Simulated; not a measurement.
# Amorphous B2O3: valence band and core levels, part 3 of 3

Wanted: XPS lines and valence band of amorphous B2O3, from a random start taken through short hot and cool dynamics.

DFT, PBE, plane-wave PAW, scalar-relativistic; PAW set soft_1.

So far. Step 7 (Valence states): The largest force component on a free atom is 0.037 eV/Å, a little over the usual target of 0.03 eV/Å. Step 9 (Z+1 stand-in on atom 2): The run ends at a pressure of 0.36 GPa, with forces up to 2.3 eV/Å.

### Step 10. Z+1 stand-in on atom 3

System of this step: B15CO24. The cell holds 40 atoms: 15 B, 1 C and 24 O. Its edges and angles: a = 7.937 Å, b = 7.937 Å, c = 7.937 Å, α = 90.0°, β = 90.0°, γ = 90.0°.

The same swap on atom 3.

Contents of input.yaml:

```yaml
crystal:
  lattice:
    - [7.936535026, 0.0, 0.0]
    - [0.0, 7.936535026, 0.0]
    - [0.0, 0.0, 7.936535026]
  atoms:
    - { symbol: B, position: [0.4852802465, 0.752944723, 0.4467551711] }
    - { symbol: B, position: [0.3247322346, 1.2337694407, 0.2715296935] }
    - { symbol: C, position: [0.5103047527, 0.4345840739, 0.4487469064] }
    - { symbol: B, position: [0.2239648585, 0.1701363554, 0.7673314513] }
    - { symbol: B, position: [0.580654036, 0.2135242842, 0.0937023673] }
    - { symbol: B, position: [0.0019077728, 0.2327743118, 0.3417190158] }
    - { symbol: B, position: [0.6284536308, 0.7145956171, 0.1860664535] }
    - { symbol: B, position: [0.7778717836, 0.4688565288, 0.0784662191] }
[... 28 atom lines left out ...]
    - { symbol: O, position: [0.4062699098, 0.3019009827, 0.4083995178] }
    - { symbol: O, position: [0.3594766005, 0.6026233202, -0.161120835] }
    - { symbol: O, position: [0.6276266744, 0.3796548644, 0.092217253] }
    - { symbol: O, position: [0.0882688853, 1.2240060361, 0.8218095741] }
kpoints:
  mp_grid: { grid: [2, 2, 2] }
scf:
  occupations: { method: fermi_dirac, width: 0.03 }
  n_extra_bands: 30
hamiltonian:
  xc: pbe
  pseudopotentials: { kind: paw, paw: { folder: soft_1 } }
output:
  forces: true
  stress: true
```

Run with:

```console
> dft run input.yaml --threads 8 --pin off --max-ram 23552MiB --backend cpu --events-out ev --progress --plain --runs-dir out
```

It took 16 s on 8 threads of Arm Neoverse V2, shared host; peak memory 2.4 GiB; 2 min of CPU time.

Numbers from this step:

| Item | Value |
| --- | --- |
| free energy | -16233.4874 eV |
| energy at zero smearing | -16233.4682 eV |
| smearing term TS | 0.03832 eV |
| Fermi energy | 4.992 eV |
| pressure | 0.4436 GPa |

The run ends at a pressure of 0.44 GPa, with forces up to 2.0 eV/Å.

### Step 11. Z+1 stand-in on atom 17

System of this step: B16O23F. The cell holds 40 atoms: 16 B, 1 F and 23 O. Cell: a = 7.937 Å, b = 7.937 Å, c = 7.937 Å, α = 90.0°, β = 90.0°, γ = 90.0°.

The same swap on atom 17.

Changes to input.yaml since step 10:

```diff
@@ -8,3 +8,3 @@
     - { symbol: B, position: [0.3247322346, 1.2337694407, 0.2715296935] }
-    - { symbol: C, position: [0.5103047527, 0.4345840739, 0.4487469064] }
+    - { symbol: B, position: [0.5103047527, 0.4345840739, 0.4487469064] }
     - { symbol: B, position: [0.2239648585, 0.1701363554, 0.7673314513] }
@@ -22,3 +22,3 @@
     - { symbol: B, position: [0.7174310646, 0.8725451442, 0.7668206437] }
-    - { symbol: O, position: [0.8865766621, 0.8785371652, 0.7901509895] }
+    - { symbol: F, position: [0.8865766621, 0.8785371652, 0.7901509895] }
     - { symbol: O, position: [0.4332009784, 0.5902600526, 0.4630084352] }
```

Run time: 10 s. Hardware: 8 threads; peak memory 2.4 GiB.

Numbers from this step:

- free energy: -16380.7592 eV
- energy at zero smearing: -16380.7391 eV
- smearing term TS: 0.04014 eV
- Fermi energy: 5.810 eV
- pressure: 2.080 GPa

The run ends at a pressure of 2.08 GPa, with forces up to 5.8 eV/Å.

### Step 12. Z+1 stand-in on atom 18

System of this step: B16O23F. The cell holds 40 atoms: 16 B, 23 O and 1 F. Cell: a = 7.937 Å, b = 7.937 Å, c = 7.937 Å, α = 90.0°, β = 90.0°, γ = 90.0°.

The same swap on atom 18.

Changes to input.yaml since step 11:

```diff
@@ -22,4 +22,4 @@
     - { symbol: B, position: [0.7174310646, 0.8725451442, 0.7668206437] }
-    - { symbol: F, position: [0.8865766621, 0.8785371652, 0.7901509895] }
-    - { symbol: O, position: [0.4332009784, 0.5902600526, 0.4630084352] }
+    - { symbol: O, position: [0.8865766621, 0.8785371652, 0.7901509895] }
+    - { symbol: F, position: [0.4332009784, 0.5902600526, 0.4630084352] }
     - { symbol: O, position: [0.6259442168, 0.7320612821, 0.810537029] }
```

Run time: 11 s. Hardware: 8 threads; peak memory 2.4 GiB; 77 s of CPU time.

Numbers from this step:

- free energy: -16380.8161 eV
- energy at zero smearing: -16380.8010 eV
- smearing term TS: 0.03004 eV
- Fermi energy: 5.858 eV
- pressure: 2.084 GPa

The run ends at a pressure of 2.08 GPa, with forces up to 5.4 eV/Å.

### Step 13. Z+1 stand-in on atom 19

System of this step: B16O23F. The cell holds 40 atoms: 16 B, 23 O and 1 F. Its edges and angles: a = 7.937 Å, b = 7.937 Å, c = 7.937 Å, α = 90.0°, β = 90.0°, γ = 90.0°.

The same swap on atom 19.

Changes to input.yaml since step 12:

```diff
@@ -23,4 +23,4 @@
     - { symbol: O, position: [0.8865766621, 0.8785371652, 0.7901509895] }
-    - { symbol: F, position: [0.4332009784, 0.5902600526, 0.4630084352] }
-    - { symbol: O, position: [0.6259442168, 0.7320612821, 0.810537029] }
+    - { symbol: O, position: [0.4332009784, 0.5902600526, 0.4630084352] }
+    - { symbol: F, position: [0.6259442168, 0.7320612821, 0.810537029] }
     - { symbol: O, position: [0.6879998625, 1.0816390486, 0.0532307258] }
```

The job ended after 11 s (8 threads; peak memory 2.4 GiB; 79 s of CPU time).

This step gave:

```yaml
free_energy: -16380.7888 eV
energy_at_zero_smearing: -16380.7719 eV
smearing_term_ts: 0.03394 eV
fermi_energy: 5.798 eV
pressure: 2.193 GPa
```

The run ends at a pressure of 2.19 GPa, with forces up to 5.6 eV/Å.

### Step 14. Shifts from the Z+1 runs

An atom with a screened core hole acts like the next element, so the difference of two such total energies is the shift between the two sites; positive is more bound. Shifts count from the last listed atom of each element.

```tsv
atom	region	replaced by	shell meant	free energy (eV)	shift (eV)
B1	-	C	1s	-16233.823	-0.34
B2	-	C	1s	-16233.658	-0.17
B3	-	C	1s	-16233.487	+0.00
O17	-	F	1s	-16380.759	+0.03
O18	-	F	1s	-16380.816	-0.03
O19	-	F	1s	-16380.789	+0.00
```

The stand-in's nearest image is 7.9 Å away. The method gives no absolute levels and the same shift for every shell of an atom.

### Step 15. Results

| Quantity | Value |
| --- | --- |
| strongest listed peak within 13 eV of the zero, at 1486.7 eV | 1.2 eV binding, mostly O 2p |
| strongest listed peak within 13 eV of the zero, at 21.2 eV | 1.1 eV binding, mostly O 2p |
| spread of the B level over the listed sites | 0.34 eV |
| spread of the O level over the listed sites | 0.06 eV |

In words: Over the listed sites the core levels spread as follows: B 0.34 eV and O 0.06 eV. Among the sites run, the most bound B 1s level is that of B3, bonded to 3 O; the least bound, 0.34 eV shallower, that of B1, bonded to 3 O. With the next element in place the extra electron enters the lowest empty band of the cell, and its attraction to the stand-in enters the order. At 21.2 eV the valence spectrum has its highest listed peaks within 10.8 eV at 1.1 eV (O 2p), 3.7 eV (O 2p), 6.1 eV (O 2p) and 8.6 eV (O 2p). At 1486.7 eV the valence spectrum has its highest listed peaks within 13 eV at 1.2 eV (O 2p), 1.9 eV (O 2p), 2.7 eV (O 2p), 6.1 eV (O 2p) and 8.7 eV (mixed, O 2p leading), and the deeper O 2s line at 18.2 eV is higher still. The shell named is the one with most of the intensity, cross sections included, not always the one with most states there. In the main run, from 1486.7 eV towards hard X-rays the O 2s share grows by 10 points, as its cross section falls more slowly with photon energy than those of the shells it gains on. The spectra rest on a 2×2×2 mesh, so closely spaced maxima can be ripples of the mesh. The dynamics last under a picosecond in a cell of a few dozen atoms, so the model holds more coordination defects than a real glass, and only a few sites got holes.

[Logs are printed without paths, hosts, clocks, repeated set-up lines and the standing remarks that a program may print on its own settings, such as how far it seeks lower states.]

[Hosts, paths, dates, database ids (printed as entryN), source tags and the programs' standing remarks are cut or masked in the printed files.]

[Maps of the electrostatic potential energy from the program leave out the sawtooth potential of an applied field or a dipole correction, so their vacuum need not be flat; work functions include it.]
